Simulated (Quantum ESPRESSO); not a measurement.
# 2H-WSe2 on 2H-WS2, AA' stacking, stepped through the field along the normal, part 3 of 4

Wanted: a table for 2H-WSe2 on 2H-WS2, AA' stacking against the field along the normal, and what can be fitted to it.

Quantum ESPRESSO 7.5; plane-wave DFT, PBE, GBRV ultrasoft pseudopotentials.

So far. Step 2 (Relaxing cell and ions of the reference):  The last row is no step: it is a fresh SCF in the final cell with a new plane-wave basis, +2 meV from the row before.

## (5) Band structure, 0 V/Å

Bands along a path place the edges.

File m0.bands.in:

```
&control
  prefix = 'm0.bands'
  outdir = './out'
  pseudo_dir = './pseudo'
  calculation = 'bands'
  tefield = .true.
  dipfield = .true.
/
&system
  ibrav = 0
  nat = 6
  ntyp = 3
  ecutwfc = 40
  ecutrho = 200
  occupations = 'smearing'
  smearing = 'fd'
  degauss = 0.002
  edir = 3
  emaxpos = 0.97
  eopreg = 0.04
  eamp = 0.0
  nbnd = 32
/
&electrons
  conv_thr = 1e-07
  mixing_beta = 0.4
  electron_maxstep = 120
  mixing_mode = 'local-TF'
/
ATOMIC_SPECIES
  S   32.0600  s_pbe_v1.4.uspp.F.UPF
  W   183.8400  w_pbe_v1.2.uspp.F.UPF
  Se  78.9710  se_pbe_v1.uspp.F.UPF
CELL_PARAMETERS angstrom
  3.21901358400000 0.00000000000000 0.00000000000000
  -1.60950679200000 2.78774753900000 0.00000000000000
  0.00000000000000 0.00000000000000 27.41596816600000
ATOMIC_POSITIONS crystal
  S   0.333333333300 0.666666666700 0.326046893600
  W   0.000000000000 0.000000000000 0.382812430000
  S   0.333333333300 0.666666666700 0.439544066900
  Se  0.000000000000 0.000000000000 0.549972544400
  W   0.333333333300 0.666666666700 0.612363363100
  Se  0.000000000000 0.000000000000 0.674776750500
K_POINTS crystal_b
4
  0.0000000000 0.0000000000 0.0000000000 10
  0.5000000000 0.0000000000 0.0000000000 10
  0.3333333333 0.3333333333 0.0000000000 10
  0.0000000000 0.0000000000 0.0000000000 1
```

On the command line:

```sh
> cp -r out/m0.scf.save out/m0.bands.save
> cp out/m0.scf.xml out/m0.bands.xml
> OMP_NUM_THREADS=1 mpirun -n 4 pw.x -nk 4 -in m0.bands.in > m0.bands.out
```

Output:

```text
[banner, memory and clock lines left out]
Program PWSCF v.7.5 starts

          URL

     Presently no symmetry can be used with electric field

     Atomic positions and unit cell read from directory:
     ./out/m0.bands.save/

     G-vector sticks info

     bravais-lattice index     =            0
     lattice parameter (alat)  =       6.0831  a.u.
     unit-cell volume          =    1660.2613 (a.u.)^3
     number of atoms/cell      =            6
     number of atomic types    =            3
     number of electrons       =        52.00
     number of Kohn-Sham states=           32
     kinetic-energy cutoff     =      40.0000  Ry
     charge density cutoff     =     200.0000  Ry
     Exchange-correlation= SLA  PW   PBE  PBE
                           (   1   4   3   4   0   0   0)

     celldm(1)=   6.083054  celldm(2)=   0.000000  celldm(3)=   0.000000
     celldm(4)=   0.000000  celldm(5)=   0.000000  celldm(6)=   0.000000

     crystal axes: (cart. coord. in units of alat)
               a(1) = (   1.000000   0.000000   0.000000 )
               a(2) = (  -0.500000   0.866025   0.000000 )
               a(3) = (   0.000000   0.000000   8.516885 )

     reciprocal axes: (cart. coord. in units 2 pi/alat)
               b(1) = (  1.000000  0.577350 -0.000000 )
               b(2) = (  0.000000  1.154701  0.000000 )
               b(3) = (  0.000000 -0.000000  0.117414 )

     PseudoPot. # 1 for S  read from file:
     ./pseudo/s_pbe_v1.4.uspp.F.UPF
     Pseudo is Ultrasoft + core correction, Zval =  6.0
     Generated by new atomic code, or converted to UPF format
     Using radial grid of  907 points,  6 beta functions with:
                l(1) =   0
                l(2) =   0
                l(3) =   1
                l(4) =   1
                l(5) =   2
                l(6) =   2
     Q(r) pseudized with  8 coefficients,  rinner =    1.300   1.300   1.300
                                                       1.300   1.300

     PseudoPot. # 2 for W  read from file:
     ./pseudo/w_pbe_v1.2.uspp.F.UPF
     Pseudo is Ultrasoft + core correction, Zval = 14.0
     Generated by new atomic code, or converted to UPF format
     Using radial grid of  923 points,  8 beta functions with:
                l(1) =   0
                l(2) =   0
                l(3) =   0
                l(4) =   1
                l(5) =   1
                l(6) =   2
                l(7) =   2
                l(8) =   3
     Q(r) pseudized with  6 coefficients,  rinner =    1.350   1.350   1.350
                                                       1.350   1.350   1.350
                                                       1.350

     PseudoPot. # 3 for Se read from file:
     ./pseudo/se_pbe_v1.uspp.F.UPF
     Pseudo is Ultrasoft + core correction, Zval =  6.0
     Generated by new atomic code, or converted to UPF format
     Using radial grid of  877 points,  6 beta functions with:
                l(1) =   0
                l(2) =   0
                l(3) =   1
                l(4) =   1
                l(5) =   2
                l(6) =   2
     Q(r) pseudized with  8 coefficients,  rinner =    1.300   1.300   1.300
                                                       1.300   1.300

     atomic species   valence    mass     pseudopotential
     S                 6.00    32.06000     S ( 1.00)
     W                14.00   183.84000     W ( 1.00)
     Se                6.00    78.97100     Se( 1.00)

     No symmetry found

   Cartesian axes

     site n.     atom                  positions (alat units)
         1        S      tau(   1) = (  -0.0000000   0.5773503   2.7769039  )
         2        W      tau(   2) = (   0.0000000   0.0000000   3.2603694  )
         3        S      tau(   3) = (  -0.0000000   0.5773503   3.7435462  )
         4        Se     tau(   4) = (   0.0000000   0.0000000   4.6840529  )
         5        W      tau(   5) = (  -0.0000000   0.5773503   5.2154283  )
         6        Se     tau(   6) = (   0.0000000   0.0000000   5.7469959  )

     number of k points=    31  Fermi-Dirac smearing, width (Ry)=  0.0020
                       cart. coord. in units 2pi/alat
        k(    1) = (   0.0000000   0.0000000   0.0000000), wk =   0.0645161
        k(    2) = (   0.0500000   0.0288675   0.0000000), wk =   0.0645161
        k(    3) = (   0.1000000   0.0577350   0.0000000), wk =   0.0645161
        k(    4) = (   0.1500000   0.0866025   0.0000000), wk =   0.0645161
        k(    5) = (   0.2000000   0.1154701   0.0000000), wk =   0.0645161
        k(    6) = (   0.2500000   0.1443376   0.0000000), wk =   0.0645161
        k(    7) = (   0.3000000   0.1732051   0.0000000), wk =   0.0645161
        k(    8) = (   0.3500000   0.2020726   0.0000000), wk =   0.0645161
        k(    9) = (   0.4000000   0.2309401   0.0000000), wk =   0.0645161
        k(   10) = (   0.4500000   0.2598076   0.0000000), wk =   0.0645161
        k(   11) = (   0.5000000   0.2886751   0.0000000), wk =   0.0645161
        k(   12) = (   0.4833333   0.3175426   0.0000000), wk =   0.0645161
        k(   13) = (   0.4666667   0.3464102   0.0000000), wk =   0.0645161
        k(   14) = (   0.4500000   0.3752777   0.0000000), wk =   0.0645161
        k(   15) = (   0.4333333   0.4041452   0.0000000), wk =   0.0645161
        k(   16) = (   0.4166667   0.4330127   0.0000000), wk =   0.0645161
        k(   17) = (   0.4000000   0.4618802   0.0000000), wk =   0.0645161
        k(   18) = (   0.3833333   0.4907477   0.0000000), wk =   0.0645161
        k(   19) = (   0.3666667   0.5196152   0.0000000), wk =   0.0645161
        k(   20) = (   0.3500000   0.5484828   0.0000000), wk =   0.0645161
        k(   21) = (   0.3333333   0.5773503   0.0000000), wk =   0.0645161
        k(   22) = (   0.3000000   0.5196152   0.0000000), wk =   0.0645161
        k(   23) = (   0.2666667   0.4618802   0.0000000), wk =   0.0645161
        k(   24) = (   0.2333333   0.4041452   0.0000000), wk =   0.0645161
        k(   25) = (   0.2000000   0.3464102   0.0000000), wk =   0.0645161
        k(   26) = (   0.1666667   0.2886751   0.0000000), wk =   0.0645161
        k(   27) = (   0.1333333   0.2309401   0.0000000), wk =   0.0645161
        k(   28) = (   0.1000000   0.1732051   0.0000000), wk =   0.0645161
        k(   29) = (   0.0666667   0.1154701   0.0000000), wk =   0.0645161
        k(   30) = (   0.0333333   0.0577350   0.0000000), wk =   0.0645161
        k(   31) = (   0.0000000   0.0000000   0.0000000), wk =   0.0645161

     Dense  grid:    79475 G-vectors     FFT dimensions: (  27,  27, 240)

     Smooth grid:    56849 G-vectors     FFT dimensions: (  25,  25, 216)

     The potential is recalculated from file :
[...]
k = 0.4500 0.2598 0.0000 (  7114 PWs)   bands (ev):

   -72.2325 -71.4395 -36.6287 -36.4092 -36.4041 -35.8186 -35.6870 -35.6033
   -10.9093 -10.5413 -10.3298 -10.1601  -4.5019  -3.9390  -3.1810  -2.8815
    -2.5043  -1.7354  -1.5722  -0.3265  -0.2121   0.1347   0.4180   0.8688
     1.3651   1.8233   4.4936   4.8889   5.2439   5.2958   5.7344   6.3965

          k = 0.5000 0.2887 0.0000 (  7128 PWs)   bands (ev):

   -72.2321 -71.4392 -36.6359 -36.4109 -36.4029 -35.8256 -35.6857 -35.6049
   -10.8436 -10.5173 -10.2531 -10.1236  -4.5752  -4.0507  -3.2372  -2.9533
    -2.5225  -1.7291  -1.6024  -0.3598  -0.2219   0.1116   0.4488   0.9322
     1.4249   1.8432   4.5296   4.9875   5.2906   5.4278   5.7569   6.3979

          k = 0.4833 0.3175 0.0000 (  7118 PWs)   bands (ev):

   -72.2321 -71.4391 -36.6349 -36.4128 -36.4027 -35.8246 -35.6855 -35.6069
   -10.8375 -10.5139 -10.2464 -10.1192  -4.5585  -4.0340  -3.2472  -2.9541
    -2.5188  -1.7346  -1.5928  -0.3986  -0.2170   0.1226   0.3358   0.9940
     1.3022   1.8927   4.5256   4.9899   5.2604   5.4677   5.7906   6.3880

          k = 0.4667 0.3464 0.0000 (  7120 PWs)   bands (ev):

   -72.2320 -71.4390 -36.6320 -36.4187 -36.4023 -35.8218 -35.6851 -35.6127
   -10.8197 -10.5040 -10.2268 -10.1062  -4.5087  -3.9844  -3.2787  -2.9549
    -2.5083  -1.7461  -1.5672  -0.4938  -0.2114   0.0669   0.1623   1.0153
     1.1048   1.9702   4.5053   5.0022   5.2086   5.5420   5.8825   6.2240

          k = 0.4500 0.3753 0.0000 (  7080 PWs)   bands (ev):

   -72.2318 -71.4388 -36.6269 -36.4281 -36.4014 -35.8168 -35.6842 -35.6219
   -10.7912 -10.4884 -10.1954 -10.0855  -4.4272  -3.9031  -3.3338  -2.9537
    -2.4925  -1.7548  -1.5312  -0.6180  -0.2485  -0.2077   0.1770   0.6505
     1.2009   2.0367   4.4510   5.0317   5.1609   5.6133   5.9348   6.0881

          k = 0.4333 0.4041 0.0000 (  7112 PWs)   bands (ev):

   -72.2316 -71.4386 -36.6203 -36.4413 -36.4007 -35.8102 -35.6834 -35.6349
   -10.7541 -10.4682 -10.1543 -10.0584  -4.3160  -3.7928  -3.4107  -2.9515
    -2.4732  -1.7547  -1.4905  -0.7677  -0.5755  -0.2230   0.1827   0.2404
     1.2882   2.0971   4.3517   5.0332   5.1632   5.6273   5.7711   6.1407

          k = 0.4167 0.4330 0.0000 (  7120 PWs)   bands (ev):

   -72.2313 -71.4384 -36.6120 -36.4569 -36.3996 -35.8020 -35.6823 -35.6503
   -10.7112 -10.4452 -10.1063 -10.0271  -4.1786  -3.6582  -3.5001  -2.9529
    -2.4525  -1.7439  -1.4520  -1.0337  -0.7902  -0.2633  -0.1688   0.1739
     1.3744   2.1615   4.2110   4.9632   5.2350   5.4568   5.7787   5.9664

          k = 0.4000 0.4619 0.0000 (  7124 PWs)   bands (ev):

   -72.2311 -71.4381 -36.6021 -36.4741 -36.3986 -35.7922 -35.6813 -35.6672
   -10.6658 -10.4212 -10.0551  -9.9937  -4.0200  -3.6068  -3.4896  -2.9634
    -2.4329  -1.7272  -1.4403  -1.3671  -0.8935  -0.5991  -0.2675   0.1448
     1.4682   2.2371   4.0398   4.8603   5.1949   5.4072   5.7690   5.8691

          k = 0.3833 0.4907 0.0000 (  7140 PWs)   bands (ev):

   -72.2308 -71.4378 -36.5911 -36.4922 -36.3976 -35.7813 -35.6852 -35.6802
   -10.6220 -10.3986 -10.0058  -9.9612  -3.8490  -3.6912  -3.3225  -2.9851
    -2.4216  -1.7657  -1.6635  -1.4386  -0.9767  -0.9004  -0.3071   0.1010
     1.5723   2.3245   3.8548   4.7396   5.0467   5.5050   5.6574   5.9333

          k = 0.3667 0.5196 0.0000 (  7140 PWs)   bands (ev):

   -72.2306 -71.4376 -36.5794 -36.5097 -36.3968 -35.7695 -35.7025 -35.6794
   -10.5845 -10.3797  -9.9642  -9.9324  -3.7709  -3.6705  -3.1534  -3.0135
    -2.4442  -1.9883  -1.7380  -1.5163  -1.0894  -0.9818  -0.3424   0.0503
     1.6798   2.4155   3.6789   4.6195   4.9338   5.5419   5.6443   6.0086

          k = 0.3500 0.5485 0.0000 (  7144 PWs)   bands (ev):

   -72.2304 -71.4375 -36.5683 -36.5248 -36.3961 -35.7580 -35.7180 -35.6787
   -10.5583 -10.3668  -9.9366  -9.9107  -3.8168  -3.5313  -3.0475  -3.0053
    -2.5323  -2.0920  -1.8977  -1.5368  -1.1068  -1.0167  -0.3661   0.0063
     1.7689   2.4902   3.5447   4.5269   4.8685   5.5067   5.7195   6.0657

          k = 0.3333 0.5774 0.0000 (  7134 PWs)   bands (ev):

   -72.2304 -71.4374 -36.5626 -36.5320 -36.3957 -35.7518 -35.7256 -35.6783
   -10.5484 -10.3621  -9.9269  -9.9019  -3.8339  -3.4729  -3.0562  -2.9489
    -2.5946  -2.0921  -1.9940  -1.5324  -1.0963  -1.0354  -0.3742  -0.0126
     1.8058   2.5208   3.4923   4.4916   4.8483   5.4947   5.7543   6.0862

          k = 0.3000 0.5196 0.0000 (  7136 PWs)   bands (ev):

   -72.2306 -71.4377 -36.5755 -36.5123 -36.3969 -35.7655 -35.7052 -35.6795
   -10.5963 -10.3834  -9.9777  -9.9402  -3.7596  -3.6296  -3.0934  -2.9863
    -2.3999  -2.0539  -1.7560  -1.5542  -1.1271  -0.9933  -0.3283   0.0775
     1.6566   2.3945   3.6957   4.6016   4.9095   5.5076   5.6029   6.0127

          k = 0.2667 0.4619 0.0000 (  7130 PWs)   bands (ev):

   -72.2315 -71.4385 -36.5835 -36.4822 -36.4003 -35.7738 -35.6830 -35.6752
   -10.7532 -10.4499 -10.1608 -10.0427  -3.7995  -3.5227  -3.1803  -2.7661
    -2.2897  -1.8256  -1.6542  -1.4235  -1.0324  -0.9330  -0.1499   0.3054
     1.3630   2.1391   4.0642   4.6434   5.0226   5.2124   5.5920   5.8419

          k = 0.2333 0.4041 0.0000 (  7112 PWs)   bands (ev):

   -72.2329 -71.4400 -36.5755 -36.4520 -36.4059 -35.7661 -35.6889 -35.6454
   -11.0166 -10.5710 -10.4527 -10.2023  -3.7991  -3.1486  -3.0510  -2.4761
    -2.2883  -1.8981  -1.5042  -1.2383  -1.0039  -0.4690   0.1087   0.5893
     1.1227   1.9446   4.0703   4.5745   4.8137   5.0997   5.6128   5.6484

          k = 0.2000 0.3464 0.0000 (  7080 PWs)   bands (ev):

   -72.2350 -71.4420 -36.5508 -36.4237 -36.4138 -35.7420 -35.6970 -35.6176
   -11.3562 -10.8817 -10.6626 -10.3986  -3.6466  -2.8426  -2.6416  -2.5541
    -2.0306  -1.8282  -1.6019  -0.9688  -0.7665   0.0654   0.3582   0.8640
     1.0120   1.8488   3.8269   4.3243   4.7170   4.9781   5.3783   5.5529

          k = 0.1667 0.2887 0.0000 (  7078 PWs)   bands (ev):

   -72.2374 -71.4444 -36.5128 -36.4232 -36.3989 -35.7067 -35.7048 -35.5932
   -11.7282 -11.2895 -10.8188 -10.6017  -3.5147  -2.8719  -2.5237  -2.1003
    -1.9790  -1.6050  -1.2067  -0.7080  -0.4954   0.4852   0.5995   0.9974
     1.1576   1.7537   3.7608   4.2068   4.5936   4.7906   5.1347   5.4196

          k = 0.1333 0.2309 0.0000 (  7060 PWs)   bands (ev):

   -72.2400 -71.4470 -36.4667 -36.4330 -36.3780 -35.7169 -35.6595 -35.5727
   -12.0902 -11.6812 -10.9787 -10.7833  -3.7171  -2.8927  -2.5614  -1.6675
    -1.4583  -1.2340  -0.8160  -0.5101  -0.1232   0.6111   0.8533   1.2196
     1.3540   1.6906   3.9117   4.3036   4.4861   4.6823   5.0546   5.2807

          k = 0.1000 0.1732 0.0000 (  7062 PWs)   bands (ev):

   -72.2424 -71.4495 -36.4423 -36.4194 -36.3619 -35.7265 -35.6132 -35.5569
   -12.4071 -12.0182 -11.1312 -10.9272  -4.0422  -3.2557  -2.0965  -1.3528
    -0.8251  -0.7156  -0.6840  -0.4967   0.5448   0.6516   0.7831   1.4230
     1.5622   1.8567   4.1850   4.4383   4.4882   4.7539   5.1917   5.2504

          k = 0.0667 0.1155 0.0000 (  7044 PWs)   bands (ev):

   -72.2444 -71.4514 -36.4500 -36.3783 -36.3500 -35.7345 -35.5729 -35.5453
   -12.6522 -12.2755 -11.2559 -11.0302  -4.3239  -3.5625  -1.6115  -1.0315
    -0.8987  -0.2655  -0.2300  -0.1936   0.5846   0.6246   1.1194   1.4982
     1.6884   2.1488   4.4639   4.5077   4.6360   5.0282   5.0782   5.3230

          k = 0.0333 0.0577 0.0000 (  7055 PWs)   bands (ev):

   -72.2457 -71.4528 -36.4552 -36.3506 -36.3431 -35.7398 -35.5458 -35.5385
   -12.8069 -12.4363 -11.3367 -11.0926  -4.5087  -3.7617  -1.2387  -1.0446
    -0.7554   0.0146   0.0325   0.2154   0.4354   0.5712   1.4554   1.5399
     1.7125   2.3543   4.5777   4.7127   4.7279   4.7682   5.5430   5.5699

          k = 0.0000 0.0000 0.0000 (  7089 PWs)   bands (ev):

   -72.2462 -71.4532 -36.4572 -36.3409 -36.3409 -35.7419 -35.5363 -35.5363
   -12.8597 -12.4910 -11.3645 -11.1136  -4.5727  -3.8305  -1.0961  -1.0961
    -0.6399   0.1188   0.1188   0.3814   0.3814   0.5293   1.5595   1.5595
     1.7096   2.4183   4.6259   4.6259   4.8143   4.8143   5.7057   5.7057

     XML data file, pseudopotentials, collected wavefunctions

                                        0.00s GPU  (     625 calls)
[key lines of the parts left out:]
Dipole field          0.0001 Ry au,
```

Wall time 42 s (4 MPI ranks of Arm Neoverse V2, shared host); peak memory 0.45 GiB; 2.8 min of CPU time.

This step gave:

* gap by band count: 0.9716 eV

Band numbers count within the set of bands kept for display. The electronic bands at the labelled points (eV, zero at the highest filled level of the SCF mesh; v1 is the highest filled band, c1 the lowest empty one):

```tsv
point	v4	v3	v2	v1	c1	c2	c3	c4
Γ	-0.96	-0.96	-0.81	-0.10	2.11	2.11	2.29	2.29
halfway	-1.76	-1.47	-1.31	-1.09	1.58	1.80	2.01	2.45
M	-2.07	-1.59	-1.10	-0.68	2.01	2.47	2.77	2.91
halfway	-2.69	-2.35	-1.15	-0.36	1.69	2.44	2.71	2.94
K	-2.89	-2.53	-0.71	0.00	0.97	1.97	2.33	2.97
halfway	-1.92	-1.52	-1.36	-0.77	1.24	1.69	2.07	2.27
Γ	-0.96	-0.96	-0.81	-0.10	2.11	2.11	2.29	2.29
```

Along this path the valence top lies at K and the conduction bottom at K.

## (6) Self-consistent run, 0.05 V/Å

File m1.scf.in:

```
&control
  prefix = 'm1.scf'
  outdir = './out'
  pseudo_dir = './pseudo'
  calculation = 'scf'
  tprnfor = .true.
  tefield = .true.
  dipfield = .true.
/
&system
  ibrav = 0
  nat = 6
  ntyp = 3
  ecutwfc = 40
  ecutrho = 200
  occupations = 'smearing'
  smearing = 'fd'
  degauss = 0.002
  edir = 3
  emaxpos = 0.97
  eopreg = 0.04
  eamp = 0.00097235
  nbnd = 32
/
&electrons
  conv_thr = 1e-09
  mixing_beta = 0.4
  electron_maxstep = 120
  mixing_mode = 'plain'
  startingpot = 'file'
/
ATOMIC_SPECIES
  S   32.0600  s_pbe_v1.4.uspp.F.UPF
  W   183.8400  w_pbe_v1.2.uspp.F.UPF
  Se  78.9710  se_pbe_v1.uspp.F.UPF
CELL_PARAMETERS angstrom
  3.21901358400000 0.00000000000000 0.00000000000000
  -1.60950679200000 2.78774753900000 0.00000000000000
  0.00000000000000 0.00000000000000 27.41596816600000
ATOMIC_POSITIONS crystal
  S   0.333333333300 0.666666666700 0.326046893600
  W   0.000000000000 0.000000000000 0.382812430000
  S   0.333333333300 0.666666666700 0.439544066900
  Se  0.000000000000 0.000000000000 0.549972544400
  W   0.333333333300 0.666666666700 0.612363363100
  Se  0.000000000000 0.000000000000 0.674776750500
K_POINTS automatic
  12 12 1 0 0 0
```

On the command line:

```sh
> cp -r out/m0.scf.save out/m1.scf.save
> OMP_NUM_THREADS=1 mpirun -n 4 pw.x -nk 4 -in m1.scf.in > m1.scf.out
```

Output:

```text
[banner, memory and clock lines left out]
Program PWSCF v.7.5 starts
[...]
number of electrons       =        52.00
     number of Kohn-Sham states=           32
     kinetic-energy cutoff     =      40.0000  Ry
     charge density cutoff     =     200.0000  Ry
[...]
number of k points=    74  Fermi-Dirac smearing, width (Ry)=  0.0020
[...]
Dense  grid:    79475 G-vectors     FFT dimensions: (  27,  27, 240)
[...]
The initial density is read from file :
[...]
negative rho (up, down):  1.380E-01 0.000E+00
[...]
Starting wfcs are   42 randomized atomic wfcs
[...]
negative rho (up, down):  1.381E-01 0.000E+00
[...]
estimated scf accuracy    <       0.00522506 Ry
[...]
negative rho (up, down):  1.381E-01 0.000E+00
[...]
estimated scf accuracy    <       0.07018260 Ry
[...]
negative rho (up, down):  1.381E-01 0.000E+00
[...]
estimated scf accuracy    <       0.00038832 Ry
[...]
negative rho (up, down):  1.380E-01 0.000E+00
[...]
estimated scf accuracy    <       0.00000448 Ry
[...]
negative rho (up, down):  1.380E-01 0.000E+00
[...]
estimated scf accuracy    <       0.00000237 Ry
[...]
negative rho (up, down):  1.380E-01 0.000E+00
[...]
estimated scf accuracy    <       0.00000069 Ry
[...]
negative rho (up, down):  1.380E-01 0.000E+00
[...]
estimated scf accuracy    <       0.00000006 Ry
[...]
negative rho (up, down):  1.380E-01 0.000E+00
[...]
estimated scf accuracy    <       0.00000005 Ry
[...]
negative rho (up, down):  1.380E-01 0.000E+00
[...]
estimated scf accuracy    <          7.2E-09 Ry
[...]
negative rho (up, down):  1.380E-01 0.000E+00
[...]
estimated scf accuracy    <          1.8E-09 Ry
[...]
negative rho (up, down):  1.380E-01 0.000E+00
[...]
Computed dipole along edir(3) :
        Dipole                0.0590 Ry au,          0.1501 Debye
        Dipole field          0.0004 Ry au,
        E field amplitude [Ha a.u.]:  9.7235E-04
        Potential amp.        0.0523 Ry
        Total length         49.7363 bohr
[...]
the Fermi energy is     3.0178 ev
!    total energy              =    -453.96860716 Ry
     estimated scf accuracy    <          6.7E-10 Ry
     smearing contrib. (-TS)   =      -0.00000000 Ry
     internal energy E=F+TS    =    -453.96860716 Ry
[...]
one-electron contribution =   -3157.70365849 Ry
     hartree contribution      =    1583.70203958 Ry
     xc contribution           =    -158.97136574 Ry
     ewald contribution        =    1279.00446592 Ry
     electric field correction =      -0.00008844 Ry
     convergence has been achieved in  11 iterations
     negative rho (up, down):  1.380E-01 0.000E+00
[...]
Total force =     0.007622     Total SCF correction =     0.000183
[...]
```

It took 1.7 min on 4 MPI ranks; peak memory 1.1 GiB; 6.9 min of CPU time.

This step gave:

| Property | Result |
| --- | --- |
| free energy | -6176.5576 eV |
| Fermi energy | 3.018 eV |
| dipole along the normal | 0.03125 e·Å |
| valence top, on the run's zero | 2.553 eV |
| conduction bottom, on the run's zero | 3.481 eV |
| gap by band count | 0.9277 eV |

(Part 3 of 4 ends here.)

[Logs are printed without paths, hosts, clocks, repeated set-up lines and the standing remarks that a program may print on its own settings, such as how far it seeks lower states.]

[Hosts, paths, dates, database ids (printed as entryN), source tags and the programs' standing remarks are cut or masked in the printed files.]

[Maps of the electrostatic potential energy from the unnamed code leave out the sawtooth potential of an applied field or a dipole correction, so their vacuum need not be flat; planar profiles and work functions include it.]
